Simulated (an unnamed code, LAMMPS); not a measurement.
# How settings change the result for aqueous H3O+ and Cl-, 1.7 mol of acid per kg of water at 280 K (208 atoms), part 3 of 4

One fixed geometry of aqueous H3O+ and Cl-, 1.7 mol of acid per kg of water at 280 K (208 atoms) is solved on a ladder of settings. A setting counts as converged where the r.m.s. difference of forces stays under 1 % of the r.m.s. force.

unnamed code; Kohn-Sham DFT, PBE+D3(BJ), PAW (set soft_2), plane waves.

The cell: 68 O, 138 H and 2 Cl. The network of contacts between molecules at the start is that of the classical potential that made the cell. The density was typed from a rule of thumb and may lie off the real one at this temperature. Only the Γ point is sampled in the main run, in a cell whose shortest periodic width is 13 Å.

So far. Step 8 (Functional PBE0+D3(BJ)): Forces differ from the reference by 354 meV/Å r.m.s., 68 % of their size; the pressure by -2.2 GPa and the gap by +2.6 eV. It took 8.9 min and 16 cycles; the reference's time can't be set against it, since the two runs asked for unlike analyses. Step 9 (Support functions high): Forces differ from the reference by 12 meV/Å r.m.s., 2.4 % of their size, over a tolerance of 1 %; the energy by -6.0 meV/atom and the pressure by -0.080 GPa.

### Step 10. Cutoff 350 eV

The basis is cut, and this run measures the price in accuracy. It goes from 420 to 350 eV.

This step: Kohn-Sham DFT, PBE+D3(BJ), PAW (set soft_2), plane waves (unnamed code).

input.yaml reads:

```yaml
crystal:
  lattice:
    - [12.79881, 0.0, 0.0]
    - [0.0, 12.79881, 0.0]
    - [0.0, 0.0, 12.79881]
  atoms:
    [... the 208 atom lines of step 3 ...]
kpoints:
  mp_grid: { grid: [1, 1, 1] }
hamiltonian:
  xc: pbe
  dispersion: d3bj
scf:
  occupations: { method: fixed }
output:
  forces: true
  stress: true
  populations: true
  dos:
    method: { smearing: { sigma: 0.15 } }
    de: 0.1
    projected: { site_lists: { Cl: [Cl], H: [H], O: [O] } }
  eigenvalues: true
basis:
  ecutwfc: "350 eV"
```

Started as:

```
> dft run input.yaml --threads 4 --pin off --max-ram 15872MiB --backend cpu --events-out ev --progress --plain --runs-dir out
```

Numbers of over 12 decimals in the logs are rounded to 6 here.

The log of the run:

```text
Warning: basis.ecutwfc = 350 eV is below the records' recommended 420 eV, and the density's cutoff is lower with it unless basis.ecutrho_ratio is high enough to keep the records' density cutoff: compare with a run at a higher cutoff
[...]
Crystal: 208 atoms, lattice volume = 2096.567 Å³
Basis set: ecut = 350 eV, 31343 PW (Γ), exchange–correlation on 160×160×160 points (8 copies of the dense FFT grid, shifted against one another)
Bands: 488, of which v1, the nominal top of the filled ones, is band 280 counted from 1 (279 counted from 0)
Symmetry: 1 space group operations
[...]
k-points: 1
[...]
SCF iter   1: F=—  HF=-42964.932643 eV  |F-HF|=—  |Δ(HF+E_count)|=         —  Δρ=5.29e-3  dr2=2.67e-1  ethr=1.77e-3  ⟨swp⟩=4.0  Hψ=1752  notcnv=0  defer=205
[...]
SCF iter   8: F=—  HF=-42964.807866 eV  |F-HF|=—  |Δ(HF+E_count)|=   7.74e-7  Δρ=5.14e-6  dr2=4.14e-7  ethr=2.43e-10  ⟨swp⟩=2.0  Hψ=567  notcnv=0  defer=201
SCF iter   9: F=-42964.807866 eV  HF=-42964.807866 eV  |F-HF|=3.38e-9  |Δ(HF+E_count)|=   1.19e-8  Δρ=1.19e-6  dr2=2.70e-8  ethr=1.79e-11  ⟨swp⟩=14.0  Hψ=3813  notcnv=0
SCF 1 converged in 9 iterations: F = -42964.807866 eV  dr2 = 2.70e-8
[...]
SCF converged after 9 iterations
Free energy (F): -42964.807866 eV
[...]
Internal energy: -42964.807866 eV  (E = F + TS)
E sigma→0 (E₀):  -42964.807866 eV
Fermi energy:    -2.012099 eV
[...]
Σ components = -42964.807866   (vs F -42964.807866, Δ=0.00e0)
--- Forces (eV/Å), atoms counted from 1 ---
  atom   1  O     -0.30721124     1.19809106    -1.31080310
  atom   2  H      0.55665835     0.26798893     0.39785282
  atom   3  H     -0.21603328    -1.73785268     1.51446560
  atom   4  H      0.44014129    -0.48222464    -0.46982991
[...]
atom 208  Cl     0.14524301    -0.22544781     0.32670617
  max |Σ_I F_I| component: 3.65e-5 eV/Å
--- Stress (GPa, compression-positive) ---
       -2.490545      -0.131095      -0.012333
       -0.131095      -2.701317      -0.006923
       -0.012333      -0.006923      -2.420333
  P = ⅓ Tr σ = -2.5374 GPa (-25.374 kbar)
--- Band table (eV) ---
[...]
--- Löwdin populations: 208 sites ---
  site symbol       q [e]
     0      O      6.4919
     1      H      0.5670
     2      H      0.5726
[...]
207     Cl      7.4737
  spilling = 0.010671 (of n_electrons = 560.000000)
```

It took 24 s on 4 threads of Intel Xeon 6975P-C (Granite Rapids), shared host; peak memory 2.4 GiB.

The program notes that the cutoff lies under the one recommended for these potentials.

Forces differ from the reference by 9.2 meV/Å r.m.s., 1.8 % of their size, over a tolerance of 1 %; the energy by +36 meV/atom, the pressure by +0.078 GPa and the gap by -0.0096 eV.

### Step 11. Functional HSE06+D3(BJ)

HSE06 mixes in a quarter of exact exchange at short range, which counters self-interaction, at a higher cost. Besides, the parameters of the dispersion term change with the functional.

This step: Kohn-Sham DFT, HSE06+D3(BJ), PAW (set soft_2), plane waves (unnamed code).

input.yaml, as its differences from that of step 10:

```diff
@@ -10,3 +10,3 @@
 hamiltonian:
-  xc: pbe
+  xc: hse06
   dispersion: d3bj
@@ -23,3 +23 @@
   eigenvalues: true
-basis:
-  ecutwfc: "350 eV"
```

The log of the run:

```text
[...]
Crystal: 208 atoms, lattice volume = 2096.567 Å³
Basis set: ecut = 420 eV, 40843 PW (Γ), exchange–correlation on 180×180×180 points (8 copies of the dense FFT grid, shifted against one another)
Bands: 488, of which v1, the nominal top of the filled ones, is band 280 counted from 1 (279 counted from 0)
Symmetry: 1 space group operations
[...]
k-points: 1
[...]
SCF iter   1: F=—  HF=-42970.825213 eV  |F-HF|=—  |Δ(HF+E_count)|=         —  Δρ=2.77e-3  dr2=2.13e-1  ethr=1.77e-3  ⟨swp⟩=9.0  Hψ=2744  notcnv=0
[...]
SCF iter   4: F=-42970.685839 eV  HF=-42970.687402 eV  |F-HF|=1.56e-3  |Δ(HF+E_count)|=   7.06e-3  Δρ=2.90e-4  dr2=1.29e-3  ethr=1.25e-6  ⟨swp⟩=3.0  Hψ=1290  notcnv=0
SCF 1 stopped early in 4 iterations: F = -42970.685839 eV  dr2 = 1.29e-3
[...]
Exchange kernel: α = 0.2500, screened, ω = 0.2079 Å⁻¹, Wigner–Seitz truncation, v(0) = 997.6905 eV·Å³, q-mesh 1×1×1, nearest image of the exchange supercell L = 12.80 Å, pair-density grid 64×64×64, without the augmentation charges, whose exchange is taken in its separable form (sized by the pseudopotential files, [...]
Frozen-core exchange: fock
SCF iter   1: F=—  HF=-42960.651439 eV  |F-HF|=—  |Δ(HF+E_count)|=         —  Δρ=5.60e-3  dr2=4.53e-1  ethr=2.30e-6  ⟨swp⟩=11.0  Hψ=2654  notcnv=0
[...]
SCF iter   5: F=—  HF=-42960.661186 eV  |F-HF|=—  |Δ(HF+E_count)|=   1.78e-3  Δρ=1.66e-4  dr2=4.57e-4  ethr=6.03e-8  ⟨swp⟩=6.0  Hψ=1621  notcnv=0
SCF iter   6: F=-42960.661040 eV  HF=-42960.661056 eV  |F-HF|=1.65e-5  |Δ(HF+E_count)|=   1.30e-4  Δρ=4.35e-5  dr2=4.85e-5  ethr=6.03e-8  ⟨swp⟩=3.0  Hψ=1459  notcnv=0
SCF 2 stopped early in 6 iterations: F = -42960.661040 eV  dr2 = 4.85e-5
[...]
hybrid outer 1: dexx = +1.763e-1 eV, tail = 2.57e-4 eV
[...]
Frozen-core exchange: fock
SCF iter   1: F=—  HF=-42960.659383 eV  |F-HF|=—  |Δ(HF+E_count)|=         —  Δρ=2.66e-5  dr2=6.86e-6  ethr=2.29e-7  ⟨swp⟩=7.0  Hψ=1238  notcnv=0
[...]
SCF iter   5: F=-42960.659387 eV  HF=-42960.659387 eV  |F-HF|=1.25e-9  |Δ(HF+E_count)|=   1.14e-8  Δρ=4.08e-7  dr2=5.14e-9  ethr=7.72e-12 (applied; sched 5.90e-12)  ⟨swp⟩=3.0  Hψ=1309  notcnv=0
SCF 3 converged in 5 iterations: F = -42960.659387 eV  dr2 = 5.14e-9
[...]
Free energy (F): -42960.659387 eV
Frozen-core exchange: fock
[...]
Internal energy: -42960.659387 eV  (E = F + TS)
E sigma→0 (E₀):  -42960.659387 eV
Fermi energy:    -3.459486 eV
[...]
Σ components = -42960.659387   (vs F -42960.659387, Δ=7.28e-12)
--- Forces (eV/Å), atoms counted from 1 ---
  atom   1  O      0.18053873     0.77041404    -1.23443492
  atom   2  H      0.56753779     0.60486724     0.82508186
  atom   3  H     -0.19489196    -1.43437241     1.09972764
  atom   4  H     -0.03848809    -0.74774127    -0.55734172
[...]
atom 208  Cl     0.15237126    -0.21487388     0.34300467
  max |Σ_I F_I| component: 6.62e-4 eV/Å
--- Stress (GPa, compression-positive) ---
       -4.652002      -0.179101       0.109473
       -0.179101      -4.858338       0.086485
        0.109473       0.086485      -4.657293
  P = ⅓ Tr σ = -4.7225 GPa (-47.225 kbar)
--- Band table (eV) ---
[...]
--- Löwdin populations: 208 sites ---
  site symbol       q [e]
     0      O      6.4989
     1      H      0.5516
     2      H      0.5607
[...]
207     Cl      7.5128
  spilling = 0.010851 (of n_electrons = 560.000000)
```

It took 8.9 min on 4 threads; peak memory 7.5 GiB.

Forces differ from the reference by 353 meV/Å r.m.s., 68 % of their size; the pressure by -2.1 GPa and the gap by +1.9 eV. It took 8.9 min and 15 cycles; the reference's time can't be set against it, since the two runs asked for unlike analyses.

Numbers from this run:

| Quantity | Value |
| --- | --- |
| free energy | -42960.6594 eV |
| free energy per atom | -206.5416 eV/atom |
| SCF cycles | 15 |
| pressure | -4.723 GPa |
| r.m.s. force component | 0.7915 eV/Å |
| longest force | 2.093 eV/Å |
| Fermi energy | -3.459 eV |
| gap (highest filled to lowest empty level) | 5.804 eV |
| spilling of the projection | 0.01085 |

Length of the force by element and coordination:

```
element  coordination  atoms  mean length of the force (eV/Å)  spread  least   most
     Cl           all      2                            0.394  0.0382  0.356  0.432
      H           all    138                             1.43    0.33  0.757   2.09
      O           all     68                             1.11   0.336  0.253   2.02
      O             2     66                             1.10   0.331  0.253   2.02
      O             3      2                             1.57   0.109   1.47   1.68
```

Löwdin charges by element and coordination (they lack the spilled electrons, 0.029 e an atom on average):

```
element  coordination  atoms  mean charge (e)  spread   least    most
     Cl           all      2           -0.539   0.026  -0.565  -0.513
      H           all    138            0.399  0.0138   0.365   0.448
      O           all     68           -0.705  0.0412  -0.754  -0.499
      O             2     66           -0.711  0.0218  -0.754  -0.655
      O             3      2           -0.503  0.0041  -0.507  -0.499
```

States in the cell by windows of 1 eV, zero at the Fermi level; the larger projections on atomic orbitals stand beside the total:

```
from (eV)  to (eV)  total   O p   H s
      -18      -15    0.0   0.0   0.0
      -15      -14    3.9   0.0   0.2
      -14      -13    0.1   0.0   0.0
      -13      -10    0.0   0.0   0.0
      -10       -9    1.4   1.0   0.4
       -9       -8   15.2  10.7   4.2
       -8       -7   58.9  40.5  17.1
       -7       -6   58.2  40.6  16.6
       -6       -5    8.3   6.0   2.0
       -5       -4   31.2  24.6   3.2
       -4       -3   49.5  40.5   3.7
       -3       -2   53.0  46.4   2.1
       -2       -1   87.8  78.2   0.5
       -1        0   54.7  52.1   0.2
        0        1    1.6   1.6   0.0
        1        5    0.0   0.0   0.0
```

With fixed occupations the program's Fermi level is the highest filled level; weight inside the gap is the broadening of levels at its edges.

Between -24 and -18 eV lie 136 more states.

The levels nearest the highest filled one (over half full), pooled over k-points and spins:

```
level less the highest filled one (eV)  occupation
                                -0.413           2
                                -0.388           2
                                -0.312           2
                                -0.196           2
                               -0.0403           2
                                     0           2
                                  5.80           0
                                  6.82           0
                                  7.04           0
                                  7.20           0
                                  7.24           0
                                  7.34           0
```

### Step 12. Cost against change

Differences are against the plane-wave reference (Kohn-Sham DFT, PBE+D3(BJ), PAW (set soft_2), plane waves), whose r.m.s. force component is 0.521 eV/Å. Energies are set beside the reference only for runs with its functional, potentials and electron count. The program adds a Pulay correction for the finite basis to its stress, so pressure follows the cutoff otherwise than in a code without one. Times are for 4 threads of Intel Xeon 6975P-C (Granite Rapids), shared host. The reference's time includes ELF and grids, which some other runs skip.

```
                     run  Δ force, r.m.s. (meV/Å)  share of r.m.s. force (%)  Δ energy (meV/atom)  Δ pressure (GPa)  Δ gap (eV)  cycles     time  host memory (GiB)
               reference                        -                          -                    -                 -           -       9     31 s                3.0
            k-mesh 2×2×2                    0.386                      0.074               -0.226            5.0e-4     -0.0017       9  4.4 min                 12
support functions medium                     12.4                       2.38                -5.93            -0.078     -1.0e-4      12  2.9 min                3.9
           cutoff 500 eV                     5.84                       1.12                -3.94           -0.0336       0.001       9     38 s                3.7
           accuracy high                    0.006                     0.0012                    0                 0           0      11     33 s                3.2
  functional PBE0+D3(BJ)                      354                       67.9                    -             -2.21        2.65      16  8.9 min                7.5
  support functions high                     12.3                       2.36                -6.01           -0.0801      7.0e-4      19   11 min                 13
           cutoff 350 eV                     9.24                       1.77                 35.5            0.0784     -0.0096       9     24 s                2.4
 functional HSE06+D3(BJ)                      353                       67.7                    -             -2.11        1.87      15  8.9 min                7.5
```

### Step 13. What the reference run shows

With the settings judged, the reference run is read for its physics.

Neighbours are counted within 1.21 Å (H-O).

Length of the force by element and coordination:

```
element  coordination  atoms  mean length of the force (eV/Å)  spread  least   most
     Cl           all      2                            0.384  0.0389  0.345  0.422
      H           all    138                            0.925   0.320  0.268   2.33
      O           all     68                            0.667   0.316  0.135   1.81
      O             2     66                            0.637   0.266  0.135   1.38
      O             3      2                             1.67   0.140   1.53   1.81
```

Löwdin charges by element and coordination (they lack the spilled electrons, 0.029 e an atom on average):

```
element  coordination  atoms  mean charge (e)  spread   least    most
     Cl           all      2           -0.501  0.0267  -0.527  -0.474
      H           all    138            0.389  0.0134   0.357   0.431
      O           all     68           -0.685  0.0405  -0.736  -0.487
      O             2     66           -0.691  0.0225  -0.736  -0.632
      O             3      2           -0.491  0.0035  -0.494  -0.487
```

States in the cell by windows of 1 eV, zero at the Fermi level; the larger projections on atomic orbitals stand beside the total:

```
from (eV)  to (eV)  total   O p   H s
      -14      -13    3.6   0.0   0.2
      -13      -10    0.0   0.0   0.0
      -10       -9    0.1   0.1   0.0
       -9       -8   13.7   9.6   3.8
       -8       -7   56.1  38.4  16.5
       -7       -6   63.1  43.8  18.2
       -6       -5    8.5   6.1   2.2
       -5       -4   28.9  22.3   3.0
       -4       -3   51.4  41.4   3.9
       -3       -2   54.7  46.8   2.3
       -2       -1   88.4  77.8   0.6
       -1        0   52.9  51.9   0.2
        0        1    2.2   2.2   0.0
        1        3    0.0   0.0   0.0
        3        4    1.4   0.1   0.9
        4        5    2.3   0.2   1.4
```

With fixed occupations the program's Fermi level is the highest filled level; weight inside the gap is the broadening of levels at its edges.

Between -22 and -14 eV lie 136 more states.

The levels nearest the highest filled one (over half full), pooled over k-points and spins:

```
level less the highest filled one (eV)  occupation
                                -0.435           2
                                -0.408           2
                                -0.308           2
                                -0.178           2
                               -0.0237           2
                                     0           2
                                  3.93           0
                                  4.91           0
                                  5.14           0
                                  5.28           0
                                  5.34           0
                                  5.44           0
```

ELF in the bc plane at fractional x = 0.188, with atoms of H and O and Cl within 0.2 Å of it. It is the smooth field of the valence electrons, not physical close to the nuclei.

Ten even steps from '0' (0.00) to '9' (0.99), each cell a mean:
```
3552279743202676531000034310012100000
4663023310015888886100024200036631001
1221000000014666897102321000146531000
0000000000000112452013553100134211000
0122210000011000000002222000000011100
4677641001345421000000000000000001101
7757752002578863000000000000000000003
8856862001578873000000000000000000014
5776530000145542000000000000000000002
2121000000000000000000000001100001133
8400000000000000000000000123310035679
7400000011221000012112101555564158668
6200001356766300377666512875588258667
7200026888888620499867951454354114689
2210027885588730167746861011110000134
6654205887788720013677520000000000024
8655302578875200001232100000000000147
9732100133212320000000000000000000179
7510000000048864430023210000001111026
0000000000158757883011110000024565420
1000000100048757762000000000146876874
1000024431016886310000000000035766875
0000146666620221000000000100002566641
0110278767830112100000011110000233200
```
Columns run along b (12.8 Å), rows up along c (12.8 Å). Atoms in or near the plane, at fractional coordinates: H at (0.45, 0.89), O at (0.93, 0.49), H at (0.97, 0.42), H at (0.98, 0.55), H at (0.15, 0.98), O at (0.55, 0.40), H at (0.48, 0.43), O at (0.38, 0.15), H at (0.99, 0.25), O at (0.06, 0.69), Cl at (0.26, 0.37).

Electrostatic potential energy in the bc plane at fractional x = 0.188, with atoms of H and O and Cl within 0.2 Å of it. With pseudopotentials it is smooth inside the atoms' cores, unlike the true potential.

Ten even steps from '0' (-38 eV) to '9' (5 eV), each cell a mean:
```
9999822889999988899999988999999999999
9999988999999965558999987899999999999
9999999999999987316999999999999999999
9999999999999999878999999999999999999
9999999999999999999999999999999999999
8878999999999999999999999999999999999
7101799999997789999999999999999999999
7101689999998899999999999999999999999
9867889999999999999999999999999999999
7999999999999999999999999999999999997
2899999999999999999999999999999999761
7899999999999999999999999889987895002
8999999999999999877888998578862794002
6999999852248998830101598789988899730
8999999600006999976100399999999999986
8888899720027999999755899999999999999
6688889986689999999999999999999999987
1789899999988889999999999999999999871
6899999999984478889999999999999999986
9999999999985002458999999999999988999
9999999999996000578999999999999611599
9999999999999756889999999999999500499
9999999888789999999999999999999877899
9999844677689999899999999999999999999
```
Columns run along b (12.8 Å; values clipped at the 3rd and 97th percentile), rows up along c (12.8 Å). Atoms in or near the plane, at fractional coordinates: H at (0.45, 0.89), O at (0.93, 0.49), H at (0.97, 0.42), H at (0.98, 0.55), H at (0.15, 0.98), O at (0.55, 0.40), H at (0.48, 0.43), O at (0.38, 0.15), H at (0.99, 0.25), O at (0.06, 0.69), Cl at (0.26, 0.37).

Mean Löwdin charges: Cl -0.50, H +0.39, O -0.69 e (they miss 1.1 % of the electrons, so they add up to more than the cell's charge). The largest share in the top eV of filled states is O p (99 % of the projected weight), and in the lowest eV of empty states H s (70 % of the projected weight).

[end of part 3 of 4]

[Logs are printed without paths, hosts, clocks, repeated set-up lines and the standing remarks that a program may print on its own settings, such as how far it seeks lower states.]

[Hosts, paths, dates, database ids (printed as entryN), source tags and the programs' standing remarks are cut or masked in the printed files.]
